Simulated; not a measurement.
**Lattice dynamics of CaTiO3 (model cell, started as cubic perovskite with Ti in the octahedra)**

Task: relax CaTiO3 (model cell, started as cubic perovskite with Ti in the octahedra), then find its harmonic phonons.

Program: an electronic-structure code. Level of theory: DFT LDA, scalar-relativistic, plane waves, PAW; PAW set soft_1. Results are calculated unless marked as measured.

**1. The starting structure**

The structure is cubic, space group Pm-3m (No. 221). The conventional cell has a = 3.850 Å, b = 3.850 Å, c = 3.850 Å, α = 90.00°, β = 90.00°, γ = 90.00°. Ca has 12 O at 2.72 Å nearest. Nearest to Ti lie 6 O at 1.93 Å. O has 2 Ti at 1.93 Å and 4 Ca at 2.72 Å nearest. Farther neighbours and most contacts between anions are not listed.

**2. Bringing the structure to rest**

The cell and atoms are relaxed, since residual forces and stress would shift the frequencies.

File input.yaml:

```yaml
crystal:
  lattice:
    - [3.85, 0.0, 0.0]
    - [0.0, 3.85, 0.0]
    - [0.0, 0.0, 3.85]
  atoms:
    - { symbol: Ca, position: [0.0, 0.0, 0.0] }
    - { symbol: Ti, position: [0.5, 0.5, 0.5] }
    - { symbol: O, position: [0.5, 0.5, 0.0] }
    - { symbol: O, position: [0.5, 0.0, 0.5] }
    - { symbol: O, position: [0.0, 0.5, 0.5] }
kpoints:
  mp_grid: { grid: [8, 8, 8] }
hamiltonian:
  xc: lda
  pseudopotentials: { kind: paw, paw: { folder: soft_1 }, xc_functional: pbe }
scf:
  occupations: { method: gaussian, width: 0.02 }
output:
  forces: true
  stress: true
  eigenvalues: true
  write_density: true
  write_potential: true
  elf: true
  volumetric_format: npy
relax:
  adjacent_minimum: "off"
  f_tol: 0.005
  max_steps: 80
  cell: { stress_tol: 0.05 }
```

On the command line:

```
$ dft run input.yaml --threads 4 --pin off --max-ram 16384MiB --backend cpu --events-out ev --progress --plain --runs-dir out
```

Numbers of over 12 decimals in the logs are rounded to 6 here.

The program printed:

```text
Engine: dft, x86_64-unknown-linux-gnu
Pseudopotentials: kind: paw
Pseudopotential: Ca, paw, valence charge 10, recommended cutoff 420 eV (normal), soft_1/Ca.paw
Pseudopotential: Ti, paw, valence charge 12, recommended cutoff 420 eV (normal), soft_1/Ti.paw
Pseudopotential: O, paw, valence charge 6, recommended cutoff 420 eV (normal), soft_1/O.paw
Functional definition: SPW92
  exchange = slater_x
  correlation = pw_c
Crystal: 5 atoms, lattice volume = 57.067 Å³
Basis set: ecut = 420 eV, 1141 PW (Γ)
Bands: 25, of which v1, the nominal top of the filled ones, is band 20 counted from 1 (19 counted from 0)
Symmetry: 48 space group operations
Space group: Pm-3m (ITA 221), of the structure as read, at distance tolerance 3.9e-5 Å
k-points: 35 of 512
Non-local potential: Ca, projectors of the file, l = 0: 3, l = 1: 2, l = 2: 2
Non-local potential: Ti, projectors of the file, l = 0: 3, l = 1: 2, l = 2: 3, l = 3: 1
Non-local potential: O, projectors of the file, l = 0: 2, l = 1: 2, l = 2: 1
PAW form: soft (Blöchl's): semilocal exchange-correlation on the pseudo side does not see the compensation charge
PAW frozen core: Ca, regenerated for the run's functional, and the local potential with it (the file was generated under x = pbe(κ = 0.804, μ = 0.219515), c = pbe(β = 0.066725))
PAW frozen core: Ti, regenerated for the run's functional, and the local potential with it (the file was generated under x = pbe(κ = 0.804, μ = 0.219515), c = pbe(β = 0.066725))
PAW frozen core: O, regenerated for the run's functional, and the local potential with it (the file was generated under x = pbe(κ = 0.804, μ = 0.219515), c = pbe(β = 0.066725))
PAW one-centre angular grid: Ca, 110 points (default); XC on 64 Gauss nodes
PAW one-centre angular grid: Ti, 590 points (default); XC on 64 Gauss nodes
PAW one-centre angular grid: O, 110 points (default); XC on 64 Gauss nodes
Initial density: superposition of atomic densities (chi_scale 0.1, normalization cell, long waves kept (reshape's long-wave potential 0.00 eV rms))
Initial wavefunctions: pseudopotential atomic-orbital guess
Functional: x = slater, c = lda
SCF iter   1: F=—  HF=-5897.684341 eV  |F-HF|=—  |Δ(HF+E_count)|=         —  Δρ=5.66e-2  dr2=1.51e0  ethr=3.10e-3  ⟨swp⟩=7.3  Hψ=4267  notcnv=0
preconditioner: auto → Resta (q_TF=auto, 2.571 Å⁻¹)  ε∞=5.1  [insulator: Δε(μ)=1.754 eV  Ē_g=13.351 eV  σ=0.020 eV  W_gap=1.00  n_scr=18 (ndim 8)  ℏωp=26.9 eV  f_vac=0.000  D(μ)=0.00/eV (n_scr^D=0)  ε∞_Penn≈5.1]
SCF iter   2: F=—  HF=-5897.345930 eV  |F-HF|=—  |Δ(HF+E_count)|=   3.38e-1  Δρ=2.72e-2  dr2=3.89e-1  ethr=3.10e-3  ⟨swp⟩=2.5  Hψ=1821  notcnv=0  defer=35
SCF iter   3: F=—  HF=-5897.279171 eV  |F-HF|=—  |Δ(HF+E_count)|=   6.68e-2  Δρ=8.60e-3  dr2=2.73e-2  ethr=9.72e-4  ⟨swp⟩=3.2  Hψ=2046  notcnv=0  defer=35
SCF iter   4: F=—  HF=-5897.274923 eV  |F-HF|=—  |Δ(HF+E_count)|=   4.25e-3  Δρ=2.05e-3  dr2=1.76e-3  ethr=6.83e-5  ⟨swp⟩=3.5  Hψ=1848  notcnv=0  defer=35
SCF iter   5: F=—  HF=-5897.275072 eV  |F-HF|=—  |Δ(HF+E_count)|=   1.50e-4  Δρ=3.96e-4  dr2=8.06e-5  ethr=4.41e-6  ⟨swp⟩=3.1  Hψ=1495  notcnv=0  defer=35
SCF iter   6: F=—  HF=-5897.275094 eV  |F-HF|=—  |Δ(HF+E_count)|=   2.14e-5  Δρ=6.15e-5  dr2=1.93e-6  ethr=2.01e-7  ⟨swp⟩=2.0  Hψ=1265  notcnv=0  defer=35
SCF iter   7: F=-5897.275094 eV  HF=-5897.275094 eV  |F-HF|=4.53e-9  |Δ(HF+E_count)|=   4.45e-7  Δρ=1.02e-5  dr2=4.22e-8  ethr=2.50e-10  ⟨swp⟩=12.5  Hψ=6572  notcnv=0
SCF 1 converged in 7 iterations: F = -5897.275094 eV  dr2 = 4.22e-8
  greatest PAW one-centre occupation: 0.998 electrons in one spin orbital (limit 2), on the Ti atom at site 1 (counted from 0), in its partial waves of l = 0
relax step   1: F+E_penalty+E_count = -5897.27509409 eV  Δ(F+E_penalty+E_count) = +0.000e0 eV  max|allowed force component| = 1.041e-28 eV/Å  Δτ_max = 0.0000 Å  P = -6.821 GPa  Ω = 57.067 Å³  (7 SCF iters, dr2 threshold 1.00e-7 eV, accepted)
Crystal: 5 atoms, lattice volume = 55.390 Å³
Basis set: ecut = 420 eV, 1045 PW (Γ)
Initial density: handed on by an earlier stage of this run
Initial wavefunctions: those handed on with the density
iter 1 solved again at ethr=1.65e-5 eV; its pass at ethr=3.10e-3 eV (dr2=6.59e-3 eV) is discarded
SCF iter   1: F=—  HF=-5897.324150 eV  |F-HF|=—  |Δ(HF+E_count)|=         —  Δρ=4.29e-3  dr2=6.73e-3  ethr=1.65e-5  ⟨swp⟩=1.1  Hψ=4796  notcnv=0
preconditioner: auto → Resta (q_TF=auto, 2.584 Å⁻¹)  ε∞=5.1  [insulator: Δε(μ)=1.905 eV  Ē_g=13.466 eV  σ=0.020 eV  W_gap=1.00  n_scr=18 (ndim 8)  ℏωp=27.3 eV  f_vac=0.000  D(μ)=0.00/eV (n_scr^D=0)  ε∞_Penn≈5.1]
SCF iter   2: F=—  HF=-5897.322645 eV  |F-HF|=—  |Δ(HF+E_count)|=   1.51e-3  Δρ=1.18e-3  dr2=4.93e-4  ethr=1.65e-5  ⟨swp⟩=2.1  Hψ=1411  notcnv=0
SCF iter   3: F=—  HF=-5897.322565 eV  |F-HF|=—  |Δ(HF+E_count)|=   7.99e-5  Δρ=4.25e-4  dr2=6.86e-5  ethr=1.23e-6  ⟨swp⟩=2.7  Hψ=1400  notcnv=0
SCF iter   4: F=—  HF=-5897.322558 eV  |F-HF|=—  |Δ(HF+E_count)|=   6.48e-6  Δρ=5.84e-5  dr2=1.43e-6  ethr=1.72e-7  ⟨swp⟩=2.6  Hψ=1547  notcnv=0
iter 5 did not close the SCF: its close was put off for the readings that it lacked (scf_convergence_deferred on its scf_iter line)
SCF iter   5: F=-5897.322559 eV  HF=-5897.322559 eV  |F-HF|=1.28e-8  |Δ(HF+E_count)|=   3.16e-7  Δρ=9.80e-6  dr2=4.17e-8  ethr=3.58e-9  ⟨swp⟩=2.0  Hψ=1441  notcnv=0
SCF iter   6: F=-5897.322559 eV  HF=-5897.322559 eV  |F-HF|=3.53e-10  |Δ(HF+E_count)|=   1.46e-8  Δρ=1.63e-6  dr2=1.13e-9  ethr=1.04e-10  ⟨swp⟩=5.1  Hψ=4738  notcnv=0
SCF 2 converged in 6 iterations: F = -5897.322559 eV  dr2 = 1.13e-9
relax step   2: F+E_penalty+E_count = -5897.32255881 eV  Δ(F+E_penalty+E_count) = -4.746e-2 eV  max|allowed force component| = 6.975e-30 eV/Å  Δτ_max = 0.0000 Å  P = -1.063 GPa  Ω = 55.390 Å³  energy of the carried Pulay correction = +5.443e-3 eV  (6 SCF iters, dr2 threshold 5.00e-7 eV, accepted)
Crystal: 5 atoms, lattice volume = 55.091 Å³
iter 1 solved again at ethr=6.90e-7 eV; its pass at ethr=3.10e-3 eV (dr2=2.76e-4 eV) is discarded
SCF iter   1: F=—  HF=-5897.324546 eV  |F-HF|=—  |Δ(HF+E_count)|=         —  Δρ=8.08e-4  dr2=2.38e-4  ethr=6.90e-7  ⟨swp⟩=2.5  Hψ=4679  notcnv=0
preconditioner: auto → Resta (q_TF=auto, 2.587 Å⁻¹)  ε∞=5.1  [insulator: Δε(μ)=1.890 eV  Ē_g=13.486 eV  σ=0.020 eV  W_gap=1.00  n_scr=18 (ndim 8)  ℏωp=27.4 eV  f_vac=0.000  D(μ)=0.00/eV (n_scr^D=0)  ε∞_Penn≈5.1]
SCF iter   2: F=—  HF=-5897.324491 eV  |F-HF|=—  |Δ(HF+E_count)|=   5.46e-5  Δρ=2.20e-4  dr2=1.71e-5  ethr=5.95e-7  ⟨swp⟩=2.0  Hψ=1255  notcnv=0
SCF iter   3: F=—  HF=-5897.324488 eV  |F-HF|=—  |Δ(HF+E_count)|=   2.81e-6  Δρ=7.89e-5  dr2=2.34e-6  ethr=4.28e-8  ⟨swp⟩=2.6  Hψ=1393  notcnv=0
iter 4 did not close the SCF: its close was put off for the readings that it lacked (scf_convergence_deferred on its scf_iter line)
SCF iter   4: F=-5897.324488 eV  HF=-5897.324488 eV  |F-HF|=8.21e-9  |Δ(HF+E_count)|=   2.21e-7  Δρ=1.07e-5  dr2=4.82e-8  ethr=5.85e-9  ⟨swp⟩=2.4  Hψ=1533  notcnv=0
iter 5 did not close the SCF: its close was put off for the readings that it lacked (scf_convergence_deferred on its scf_iter line)
SCF iter   5: F=-5897.324488 eV  HF=-5897.324488 eV  |F-HF|=4.17e-10  |Δ(HF+E_count)|=   1.12e-8  Δρ=1.87e-6  dr2=1.51e-9  ethr=1.21e-10  ⟨swp⟩=2.1  Hψ=1472  notcnv=0
SCF iter   6: F=-5897.324488 eV  HF=-5897.324488 eV  |F-HF|=1.64e-11  |Δ(HF+E_count)|=  4.93e-10  Δρ=3.18e-7  dr2=4.30e-11  ethr=3.76e-12  ⟨swp⟩=4.1  Hψ=4244  notcnv=0
SCF 3 converged in 6 iterations: F = -5897.324488 eV  dr2 = 4.30e-11
relax step   3: F+E_penalty+E_count = -5897.32448788 eV  Δ(F+E_penalty+E_count) = -1.929e-3 eV  max|allowed force component| = 2.798e-29 eV/Å  Δτ_max = 0.0000 Å  P = +0.059 GPa  Ω = 55.091 Å³  energy of the carried Pulay correction = +6.430e-3 eV  (6 SCF iters, dr2 threshold 5.00e-7 eV, accepted)
[...]
relax step   4: F+E_penalty+E_count = -5897.32443922 eV  Δ(F+E_penalty+E_count) = +4.866e-5 eV  max|allowed force component| = 5.897e-30 eV/Å  Δτ_max = 0.0000 Å  P = -0.000 GPa  Ω = 55.107 Å³  energy of the carried Pulay correction = +6.379e-3 eV  (6 SCF iters, accepted)
[...]
relax step   5: F+E_penalty+E_count = -5897.31922936 eV  Δ(F+E_penalty+E_count) = +5.210e-3 eV  max|allowed force component| = 4.384e-30 eV/Å  Δτ_max = 0.0000 Å  P = -0.168 GPa  Ω = 55.107 Å³  stress off target by 1.68e-1 GPa  SCF on the basis re-selected at this cell (its energy is not comparable with the rows above)  (6 SCF iters)
[...]
relax step   6: F+E_penalty+E_count = -5897.31939713 eV  Δ(F+E_penalty+E_count) = -1.678e-4 eV  max|allowed force component| = 3.254e-30 eV/Å  Δτ_max = 0.0000 Å  P = -0.001 GPa  Ω = 55.062 Å³  energy of the carried Pulay correction = +1.445e-4 eV  (6 SCF iters, accepted)
iter 1 solved again at ethr=6.35e-8 eV; its pass at ethr=3.10e-3 eV (dr2=2.54e-5 eV) is discarded
SCF iter   1: F=—  HF=-5897.319335 eV  |F-HF|=—  |Δ(HF+E_count)|=         —  Δρ=3.38e-6  dr2=1.52e-9  ethr=6.35e-8  ⟨swp⟩=3.0  Hψ=6485  notcnv=0
eigensolver tolerance schedule: the retry pair's looser diagonalisation over-reported the residual by 16772.60 of it (diagonalisation noise at 0.52 of the residual, at the tolerance the schedule requests for it); recorded, not acted on — ethr = c·dr2/N_el stays at c = 1.0e-1
preconditioner: auto → Resta (q_TF=auto, 2.587 Å⁻¹)  ε∞=5.1  [insulator: Δε(μ)=1.886 eV  Ē_g=13.486 eV  σ=0.020 eV  W_gap=1.00  n_scr=18 (ndim 8)  ℏωp=27.4 eV  f_vac=0.000  D(μ)=0.00/eV (n_scr^D=0)  ε∞_Penn≈5.1]
SCF iter   2: F=—  HF=-5897.319335 eV  |F-HF|=—  |Δ(HF+E_count)|=   7.59e-7  Δρ=1.52e-6  dr2=4.13e-10  ethr=3.79e-12  ⟨swp⟩=3.3  Hψ=2063  notcnv=0
SCF iter   3: F=—  HF=-5897.319335 eV  |F-HF|=—  |Δ(HF+E_count)|=  1.82e-11  Δρ=8.35e-7  dr2=8.62e-11  ethr=1.03e-12  ⟨swp⟩=2.2  Hψ=1213  notcnv=0
iter 4 did not close the SCF: its close was put off for the readings that it lacked (scf_convergence_deferred on its scf_iter line)
SCF iter   4: F=-5897.319335 eV  HF=-5897.319335 eV  |F-HF|=3.64e-12  |Δ(HF+E_count)|=  1.00e-11  Δρ=1.02e-7  dr2=3.87e-12  ethr=1.00e-12  ⟨swp⟩=1.0  Hψ=875  notcnv=0
iter 5 did not close the SCF: its close was put off for the readings that it lacked (scf_convergence_deferred on its scf_iter line)
SCF iter   5: F=-5897.319335 eV  HF=-5897.319335 eV  |F-HF|=9.09e-13  |Δ(HF+E_count)|=  1.82e-12  Δρ=2.83e-8  dr2=2.13e-13  ethr=1.00e-12  ⟨swp⟩=1.0  Hψ=875  notcnv=0
iter 6 did not close the SCF: its close was put off for the readings that it lacked (scf_convergence_deferred on its scf_iter line)
SCF iter   6: F=-5897.319335 eV  HF=-5897.319335 eV  |F-HF|=0.00e0  |Δ(HF+E_count)|=    0.00e0  Δρ=1.34e-8  dr2=7.26e-14  ethr=1.00e-12  ⟨swp⟩=1.0  Hψ=875  notcnv=0
iter 7 did not close the SCF: its close was put off for the readings that it lacked (scf_convergence_deferred on its scf_iter line)
SCF iter   7: F=-5897.319335 eV  HF=-5897.319335 eV  |F-HF|=0.00e0  |Δ(HF+E_count)|=    0.00e0  Δρ=9.64e-10  dr2=3.17e-16  ethr=1.00e-12  ⟨swp⟩=1.0  Hψ=875  notcnv=0
SCF iter   8: F=-5897.319335 eV  HF=-5897.319335 eV  |F-HF|=0.00e0  |Δ(HF+E_count)|=    0.00e0  Δρ=1.09e-9  dr2=5.89e-16  ethr=1.00e-12  ⟨swp⟩=2.0  Hψ=2093  notcnv=0
SCF 7 converged in 8 iterations: F = -5897.319335 eV  dr2 = 5.89e-16
relax step   7: F+E_penalty+E_count = -5897.31933540 eV  Δ(F+E_penalty+E_count) = +6.173e-5 eV  max|allowed force component| = 9.572e-30 eV/Å  Δτ_max = 0.0000 Å  P = -0.003 GPa  Ω = 55.062 Å³  stress off target by 3.07e-3 GPa  SCF on the basis re-selected at this cell (its energy is not comparable with the rows above)  (8 SCF iters)
basis re-selected at this cell: Δ(F+E_penalty+E_count) = +6.173e-5 eV, ΔP = -0.002 GPa vs the last step (what re-selecting the basis moved, of the pressure what is left beyond the Pulay correction that the steps carried, after the strain that the cell walked since its last selection, with what the two solves' SCF thresholds leave and, on support functions, any second-order correction that the steps lacked; it is no m [...]
SCF converged after 8 iterations
Free energy (F): -5897.319335 eV
Harris-Foulkes:  -5897.319335 eV  (|F-HF|=0.00e0)
Internal energy: -5897.319335 eV  (E = F + TS)
E sigma→0 (E₀):  -5897.319335 eV
Fermi energy:    10.481663 eV
--- Per-component energies (eV) ---
  E_band       = -265.887283
  E_kinetic    = 1040.391528
  E_local      = -2458.688048  (includes V_loc(G=0)·N_el)
  E_nonlocal   = 318.126513
  E_hartree    = 895.983731
  E_xc         = -456.045078
  E_vxc        = -579.125250  (∫ρ·V_xc dr)
  E_paw        = -2270.226801  (= ΣΔE_a)
  E_vpaw       = -378.561859  (= ΣTr[D̂ρ^β])
  E_aug_tail   = 0.002372  (compensation charges beyond the density's cutoff)
  E_ewald      = -2967.763434
  E_core_change = 0.899881  (= ΣΔE_core)
  E_smearing   = -0.000000  (= −TS)
  E_closure    = -0.000000  (closes the sum)
  Σ components = -5897.319335   (vs F -5897.319335, Δ=0.00e0)
--- Forces (eV/Å), atoms counted from 1 ---
  atom   1  Ca    -0.00000000    -0.00000000    -0.00000000
  atom   2  Ti     0.00000000    -0.00000000     0.00000000
  atom   3  O      0.00000000    -0.00000000     0.00000000
  atom   4  O     -0.00000000    -0.00000000     0.00000000
  atom   5  O      0.00000000     0.00000000     0.00000000
  max |Σ_I F_I| component: 1.53e-29 eV/Å
--- Stress (GPa, compression-positive) ---
       -0.003067      -0.000000      -0.000000
       -0.000000      -0.003067       0.000000
       -0.000000       0.000000      -0.003067
  P = ⅓ Tr σ = -0.0031 GPa (-0.031 kbar)
--- Band table (eV; the first three rows and the last of 35) ---
  k-point 0: bands = [... 16 lower, 8.2577, 9.1219, 9.1219, 9.1219, 11.4245, 11.4245, 11.4245, 14.0640, ... 1 higher]
  k-point 1: bands = [... 16 lower, 8.1034, 8.5770, 9.0264, 9.0264, 11.4557, 11.8323, 11.8323, 14.2555, ... 1 higher]
  k-point 2: bands = [... 16 lower, 7.5827, 7.7706, 8.9087, 8.9087, 11.5337, 12.6522, 12.6522, 14.4287, ... 1 higher]
  k-point 34: bands = [... 16 lower, 5.0009, 9.5388, 9.5388, 9.5388, 14.3907, 14.3907, 14.3907, 15.3618, ... 1 higher]
--- Relaxed structure (5 steps of the walk, 5 accepted, 2 SCFs on fresh bases) ---
  F+E_penalty+E_count = -5897.31933540 eV   max|allowed force component| = 9.572e-30 eV/Å   (the final SCF, on the basis selected at the relaxed cell)
  cell:  # Å, volume = 55.0625 Å³
    - [3.804392, 0, 0]
    - [0, 3.804392, 0.0]
    - [0, 0.0, 3.804392]
  atoms:
    - { symbol: Ca, position: [0, 0, 0] }
    - { symbol: Ti, position: [0.5, 0.5, 0.5] }
    - { symbol: O, position: [0.5, 0.5, 0] }
    - { symbol: O, position: [0.5, 0, 0.5] }
    - { symbol: O, position: [0, 0.5, 0.5] }
```

It took 2.5 s on 4 threads of AMD EPYC 9R45, shared host; peak memory 0.46 GiB.

Relaxation path:

| step | energy less that of the first step (eV) | largest force component (eV/Å) | pressure (GPa) | volume (Å³) |
| --- | --- | --- | --- | --- |
| 1 | 0.0000 | 0.0000 | -6.82 | 57.07 |
| 2 | -0.0475 | 0.0000 | -1.06 | 55.39 |
| 3 | -0.0494 | 0.0000 | 0.06 | 55.09 |
| 4 | -0.0493 | 0.0000 | 0.00 | 55.11 |
| 5* | -0.0441 | 0.0000 | -0.17 | 55.11 |
| 6 | -0.0443 | 0.0000 | 0.00 | 55.06 |
| 7* | -0.0442 | 0.0000 | 0.00 | 55.06 |

Relaxation steps marked * repeat the geometry before them on a plane-wave basis chosen anew for their cell, so energy and pressure can jump there.

The run keeps the 48 symmetry operations that it works with, so distortions that break them were not tested.

| conventional cell, symmetrised | before | after | change |
| --- | --- | --- | --- |
| a (Å) | 3.850 | 3.804 | -1.2 % |
| b (Å) | 3.850 | 3.804 | -1.2 % |
| c (Å) | 3.850 | 3.804 | -1.2 % |
| volume (Å³/atom) | 11.41 | 11.01 | -3.5 % |

Final coordinates:

```cif
data_structure
_symmetry_space_group_name_H-M 'P 1'
_symmetry_Int_Tables_number 1
_cell_length_a 3.8044
_cell_length_b 3.8044
_cell_length_c 3.8044
_cell_angle_alpha 90.000
_cell_angle_beta 90.000
_cell_angle_gamma 90.000
_cell_volume 55.06
loop_
_atom_site_label
_atom_site_type_symbol
_atom_site_fract_x
_atom_site_fract_y
_atom_site_fract_z
_atom_site_occupancy
Ca1 Ca 0.00000 0.00000 0.00000 1
Ti2 Ti 0.50000 0.50000 0.50000 1
O3 O 0.50000 0.50000 0.00000 1
O4 O 0.50000 0.00000 0.50000 1
O5 O 0.00000 0.50000 0.50000 1
```

Numbers from this step:

```yaml
pressure: -0.003067 GPa
gap_on_the_k_mesh: 1.886 eV
volume_per_atom: 11.01 Å³
direct_gap_on_mesh: 2.303 eV
```

Electrostatic potential energy in the ac plane at fractional y = 0.500, with atoms of Ti and O within 0.2 Å of it. With pseudopotentials it is smooth inside the atoms' cores, unlike the true potential.

Ten even steps from '0' (-34 eV) to '9' (14 eV), each cell a mean:
```
99998310159999
99999632489999
99999876789999
99998654578999
46886311247885
01574100025741
00463000014620
01574100015731
24785210136863
89998543468998
99999876789999
99999754589999
99999410169999
99998200049999
```
Columns run along a (3.8 Å; values clipped at the 3rd and 97th percentile), rows up along c (3.8 Å). Atoms in or near the plane, at fractional coordinates: Ti at (0.50, 0.50), O at (0.50, 0.00), O at (0.00, 0.50).

ELF in the ac plane at fractional y = 0.500, with atoms of Ti and O within 0.2 Å of it. It is the smooth field of the valence electrons, not physical close to the nuclei.

Ten even steps from '0' (0.02) to '9' (0.81), each cell a mean:
```
00159986898400
00037999996200
43113566642124
87410123210268
99831478631499
79943898962698
47944987883696
68943888972698
99832689841599
98620234310379
64212344431135
11026899984101
00148987997300
00169964798400
```
Columns run along a (3.8 Å), rows up along c (3.8 Å). Atoms in or near the plane, at fractional coordinates: Ti at (0.50, 0.50), O at (0.50, 0.00), O at (0.00, 0.50).

Valence density in the ac plane at fractional y = 0.500, with atoms of Ti and O within 0.2 Å of it. It is the smooth field of the valence electrons, not physical close to the nuclei.

Ten even steps from '0' (0 e/Å³) to '9' (11 e/Å³), each cell a mean:
```
00000245310000
00000122100000
00000000000000
00000000000000
11000123200001
43100367520013
74101489730025
53101378620024
21000134310012
00000011000000
00000000000000
00000011100000
00000134310000
00000257410000
```
Columns run along a (3.8 Å), rows up along c (3.8 Å). Atoms in or near the plane, at fractional coordinates: Ti at (0.50, 0.50), O at (0.50, 0.00), O at (0.00, 0.50).

In this step the volume went from 11.41 to 11.01 Å³/atom.

**3. Relaxing to small forces for the phonons**

Phonons need a cell at rest on their own settings, so the relaxation is repeated with tight tolerances on forces and stress on the k mesh and occupations of the first response run.

input.yaml, the sections that differ from step 2:

```yaml
crystal:
  lattice:
    - [3.8043919271, 0.0, 0.0]
    - [0.0, 3.8043919271, 0.0]
    - [0.0, 0.0, 3.8043919271]
  atoms:
    - { symbol: Ca, position: [0.0, 0.0, 0.0] }
    - { symbol: Ti, position: [0.5, 0.5, 0.5] }
    - { symbol: O, position: [0.5, 0.5, 0.0] }
    - { symbol: O, position: [0.5, 0.0, 0.5] }
    - { symbol: O, position: [0.0, 0.5, 0.5] }
scf:
  occupations: { method: fixed }
output:
  forces: true
  stress: true
  eigenvalues: true
relax:
  adjacent_minimum: "off"
  f_tol: 0.001
  max_steps: 60
  cell: { stress_tol: 0.01 }
# kpoints, hamiltonian: as in step 2
```

The program printed:

```text
[...]
Crystal: 5 atoms, lattice volume = 55.062 Å³
Basis set: ecut = 420 eV, 1045 PW (Γ)
Bands: 25, of which v1, the nominal top of the filled ones, is band 20 counted from 1 (19 counted from 0)
Symmetry: 48 space group operations
[...]
k-points: 35 of 512
[...]
--- Relaxed structure (1 steps of the walk, 1 accepted, 1 SCFs on fresh bases) ---
[...]
cell:  # Å, volume = 55.0625 Å³
    - [3.8043919271, 0.0, 0.0]
    - [0.0, 3.8043919271, 0.0]
    - [0.0, 0.0, 3.8043919271]
  atoms:
    - { symbol: Ca, position: [0.0, 0.0, 0.0] }
    - { symbol: Ti, position: [0.5, 0.5, 0.5] }
    - { symbol: O, position: [0.5, 0.5, 0.0] }
    - { symbol: O, position: [0.5, 0.0, 0.5] }
    - { symbol: O, position: [0.0, 0.5, 0.5] }
[key lines of the parts left out:]
SCF converged after 6 iterations
Free energy (F): -5897.319335 eV
Fermi energy:    9.538776 eV
P = ⅓ Tr σ = -0.0031 GPa (-0.031 kbar)
```

Run time: 0.77 s. Hardware: 4 threads; peak memory 0.44 GiB.

Little changed from the start: no atom moved by 0.005 Å and no cell edge by 0.1 %.

This step gave:

| Property | Result |
| --- | --- |
| pressure | -0.003068 GPa |

The forces vanish by symmetry and the pressure is -0.003 GPa, within the tolerances set. The cell now holds 11.01 Å³/atom.

(Continued in part 2 of 3.)

[Logs are printed without paths, hosts, clocks, repeated set-up lines and the standing remarks that a program may print on its own settings, such as how far it seeks lower states.]

[Hosts, paths, dates, database ids (printed as entryN), source tags and the programs' standing remarks are cut or masked in the printed files.]
